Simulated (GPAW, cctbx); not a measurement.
# How far are the atoms of Ba3Zn from free atoms?

Aim: compute the bonding part of the density of Ba3Zn, find which reflections carry it, and see how it biases an ordinary refinement.

The cell comes from substitution in a known structure type and wasn't matched to any measured phase. All numbers below are calculated.

## 1. Relax the structure

The density hangs on the geometry, so cell and atoms are relaxed first, with the symmetry held. The cutoff is set higher than for the density because stress converges slowly with plane waves.

Settings: GPAW 26.7.0, PBE, 570 eV, 6×6×2 k-points (along the axes of the calculation cell), Fermi–Dirac width 0.1 eV, BFGS to 0.03 eV/Å.

```text
cell
1.0
     4.000000000    0.000000000    0.000000000
    -2.000000000    3.464101615    0.000000000
     0.000000000    0.000000000   12.466000000
Ba Zn
3 1
Direct
0.666666667 0.333333333 0.270300000
0.666666667 0.333333333 0.729700000
0.000000000 0.000000000 0.000000000
0.000000000 0.000000000 0.500000000
```

```console
$ OMP_NUM_THREADS=1 mpirun -n 4 gpaw python run.py > gpaw.log
```

```text
BFGS:    0       -6.141506        0.827706
BFGS:    1       -6.174051        0.802707
BFGS:    2       -6.522743        0.549269
BFGS:    3       -6.752495        0.418870
...
BFGS:    8       -6.926265        0.142316
BFGS:    9       -6.936118        0.040232
BFGS:   10       -6.938101        0.019892
cell  4.5208 4.5208 11.9944  90.00 90.00 120.00
volume 212.294 A^3, largest force 0.021 eV/A, largest stress 0.06 GPa
```

The cell moved far, while the k-mesh and basis were chosen for the start, so the final shape may be somewhat biased.

After 10 steps the volume has changed by +22.9 % and the energy by -0.797 eV; the largest stress left is 0.06 GPa. It took 3.5 min on 4 cores of AMD EPYC 7R43 64-Core Processor (Zen 3) (shared host), peak memory 1.4 GiB.

Relaxed structure: P-6m2 (no. 187), a = 4.5208 Å, b = 4.5208 Å, c = 11.9944 Å, α = 90.00°, β = 90.00°, γ = 120.00°.

| atom | mult. | x | y | z |
| --- | --- | --- | --- | --- |
| Ba1 | 2 | 2/3 | 1/3 | 0.3157 |
| Ba2 | 1 | 0 | 0 | 0 |
| Zn1 | 1 | 0 | 0 | 1/2 |

## 2. Density and charge transfer

X-rays see the whole electron density, so the PAW density is rebuilt with its core regions. Subtracting spherical free atoms from the same code cancels the cores and leaves the deformation density Δρ, the part due to bonding.

Settings: PBE, 450 eV, 6×6×2 k-points (along the axes of the calculation cell), Fermi–Dirac width 0.1 eV; primitive cell of 4 atoms.

```console
$ OMP_NUM_THREADS=1 mpirun -n 4 gpaw python run.py > gpaw.log
```

```text
|iter:   1|       0s |   -7.024631 | +0.25 |       |
|iter:   2|       1s |   -7.271876 | -1.34 | -1.32 |
|iter:   3|       2s |   -9.869097 | -1.02 | -1.36 |
...
|iter:  14|      10s |   -6.836163c| -6.99 | -5.62c|
|iter:  15|      10s |   -6.836163c| -7.08 | -5.81c|
|iter:  16|      11s |   -6.836163c| -8.09c| -6.33c|
```

```text
grid (48, 48, 120)  electrons 198.000  moved by bonding 0.521 e
deformation density beyond 0.5 A of the nuclei: max 0.025, min -0.044 e/A^3
atom        x       y       z   Voronoi charge  moment
Ba1    0.6667  0.3333  0.3157      0.030       0.00
Ba2    0.6667  0.3333  0.6843      0.030       0.00
Ba3    0.0000  0.0000  0.0000      0.011       0.00
Zn4    0.0000  0.0000  0.5000     -0.070       0.00
mean inner potential of superposed free atoms 12.861 V
total magnetic moment 0.000 muB
```

Deformation density in a plane through the shortest contact of the Ba atom at the origin, in 0.01 e/Å³ (clipped at ±99); x from -1.6 to 5.0 Å, y from 2.4 down to -2.4 Å:

```text
  0   1   1   1   0   0   0   0   0   0   0   0   0  -1  -1   0
  0   0   1   1   1   1   0   0   0   0   0   0   0   0   0   0
 -1   0   0   1   1   1   0   0   0   0   0   1   1   1   1   1
 -1   0   0   1   1   0   0   0   0   0   0   0   1   1   1   1
  0   0   1  -1  -1   1   0   0   0   0  -1  -3  -2   1   2   1
  0   1   1  -1   .  -2   1   0   1   0  -3   .  -4  -2   1   1
  0   2   0   .   .  -3   1   1   1   0  -3   .   .  -3   0   1
  0   1   0  -1   .  -2   1   1   1   1  -3   .  -3  -3   0   0
  0   0   2   1   1   1   1   0   1   1   0  -2  -2  -1   0   0
 -1   0   0   1   2   1   0   0   1   1   1   1   1   0   0   0
  0   0   0   0   0   0  -1   0   0   1   1   1   1   0   0   0
  0   0   0   0   0   0  -1  -1   0   0   1   1   0   0   0   0
  0   0   0   0   0   0   0  -1   0   1   1   1   1   0   0   0
```

Atoms in or within 0.15 Å of the plane: Ba (0.0, 0.0), Zn (3.4, 0.0) Å. Dots mark points within about 0.45 Å of a nucleus; large values next to them are atomic features.

Zn gains most (-0.07 e) and Ba loses most (+0.02 e), in averages over each element's sites, as electronegativity suggests. Along the shortest contact from the Ba atom at the map's origin, Ba–Zn at 3.42 Å, Δρ is +0.01 e/Å³ at the midpoint: little piles up between the atoms, as is usual in a metallic crystal, which this run finds. Point values carry grid noise of about 0.01 e/Å³. The run needed 16 iterations, 21 s.

## 3. From the density to structure factors

The Fourier components of Δρ, added to those of the free atoms, give the static X-ray structure factors; the Mott–Bethe relation turns them into the Fourier components V of the potential that fast electrons feel.

```text
static structure factors of the conventional cell: F in electrons, V (Mott-Bethe) in volts
   h  k  l      d  |F| table  |F| free   |F| DFT   change   |V| free  |V| DFT  change %
   0  0  1 11.9944    18.727    18.729    18.768    0.040     0.572    0.449    -21.6
   0  0  2  5.9972     9.856     9.843     9.858    0.016     0.138    0.126     -8.7
   0  0  3  3.9981   115.931   116.041   116.186    0.145     5.456    5.406     -0.9
   1  0  0  3.9151    89.530    89.598    89.629    0.032     3.952    3.942     -0.3
   1  0  1  3.7219    53.813    53.852    53.876    0.024     2.480    2.473     -0.3
   1  0  2  3.2784   119.938   119.951   119.949   -0.001     4.738    4.738      0.0
   0  0  4  2.9986    64.807    64.784    64.652   -0.131     2.388    2.414      1.1
   1  0  3  2.7973    78.551    78.545    78.583    0.038     2.872    2.865     -0.2
   0  0  5  2.3989    57.558    57.484    57.377   -0.107     1.891    1.904      0.7
   1  0  4  2.3806    71.611    71.542    71.399   -0.143     2.355    2.372      0.7
   1  1  0  2.2604   153.202   153.169   153.091   -0.078     4.946    4.954      0.2
   1  1  1  2.2213    14.865    14.752    14.673   -0.079     0.443    0.452      1.9
   1  1  2  2.1151     7.887     7.758     7.685   -0.073     0.219    0.226      3.2
   1  0  5  2.0455    84.820    84.979    85.011    0.032     2.617    2.614     -0.1
```

The largest X-ray change is +0.14 e on 003, 0.1 % of |F|. For electrons V goes as (Z − F)/g², so a change of F counts against Z − F, which is small at low angle and wherever the atoms' terms cancel: |V| of 001 moves by -21.6 % (0.57 to 0.45 V) against +0.2 % in |F|. The last three rows still change by up to 0.08 e; the table stops while the angles are still low. The tabulated Hartree–Fock atoms differ from the free DFT atoms by up to 0.16 e, so the choice of reference atom matters too.

## 4. Convergence

Cutoff and k-mesh: one is changed at a time, to find what the result needs.

```
         run  ΔF 003 (e)  ΔF 104 (e)  ΔF 004 (e)  q(Zn) (e)  moved (e)  time
450 eV 6×6×2      +0.145      -0.143      -0.131     -0.070      0.521  21 s
250 eV 6×6×2      +0.146      -0.149      -0.136     -0.076      0.564  16 s
350 eV 6×6×2      +0.145      -0.144      -0.132     -0.073      0.522  17 s
750 eV 6×6×2      +0.144      -0.143      -0.131     -0.071      0.529  35 s
450 eV 2×2×1      +0.477      -0.194      +0.087     -0.043      0.628  12 s
450 eV 3×3×1      +0.201      -0.127      +0.010     -0.066      0.526  13 s
```

Within 0.01 e of the base on all three: 250 eV 6×6×2, 350 eV 6×6×2 and 750 eV 6×6×2. The largest error, 0.332 e, comes with 450 eV 2×2×1. The moved charge is off by up to 21 % among these runs. Times are from shared hosts.

## 5. What a spherical-atom refinement makes of it

Routine crystallography fits spherical atoms. To see the bias, intensities are simulated from tabulated atoms plus the DFT change ΔF, so that bonding alone can misfit (9742 reflections of the full sphere, merged to the counts below, to 0.45 Å, 1 % proportional noise plus counting noise, assumed isotropic U as listed, Δρ smeared by the mean U) and refined with cctbx over different ranges.

```csv
range,data,R1,GooF,U Ba1 (true 0.0028),U Ba2 (true 0.0028),U Zn1 (true 0.0035),largest shift (Å),"Δρ max, min (e/Å³)"
all data,1028,0.0031,0.93,0.0028,0.0028,0.0035,0.0000,"0.22, -0.19"
"low resolution, d > 0.84",192,0.0027,1.01,0.0028,0.0028,0.0035,0.0000,"0.07, -0.10"
"high order, d < 0.75",775,0.0033,0.91,0.0028,0.0028,0.0035,0.0000,"0.18, -0.16"
"occupancies free, d > 0.7",311,0.0028,0.98,0.0028,0.0028,0.0035,0.0000,"0.09, -0.11"
```

With all data GooF is 0.93, so at this noise the bonding hardly shows; the top residual peak lies 0.60 Å from Ba and 3.83 Å from Zn. No U is off by more than 3 s.u. at low resolution. With Ba1 held at 1 and the scale free, the other occupancies refine to Ba2 1.000(0.001) and Zn1 0.999(0.001), within three s.u. of full.

## 6. Answer

Bonding moves 0.52 e in the primitive cell of Ba3Zn and changes the structure factors of the conventional cell in the table above by at most 0.14 e (003, 0.1 %), and among reflections above 2 % of the strongest by up to 0.9 % (112). The shortest bond, Ba–Zn, has Δρ = +0.01 e/Å³ at its midpoint, with no localised bond charge. Within 0.01 e of the base on all three: 250 eV 6×6×2, 350 eV 6×6×2 and 750 eV 6×6×2. The largest error, 0.332 e, comes with 450 eV 2×2×1. The moved charge is off by up to 21 % among these runs. With all data GooF is 0.93, so at this noise the bonding hardly shows. Limits: static density, frozen cores, no spin–orbit coupling.

[Outputs are excerpts: Python notices, other lines and further rows are left out; steps that failed or that the build refused (PBEsol, TPSS) are not shown.]

[Logs are printed without paths, hosts, clocks, repeated set-up lines and the standing remarks that a program may print on its own settings, such as how far it seeks lower states.]
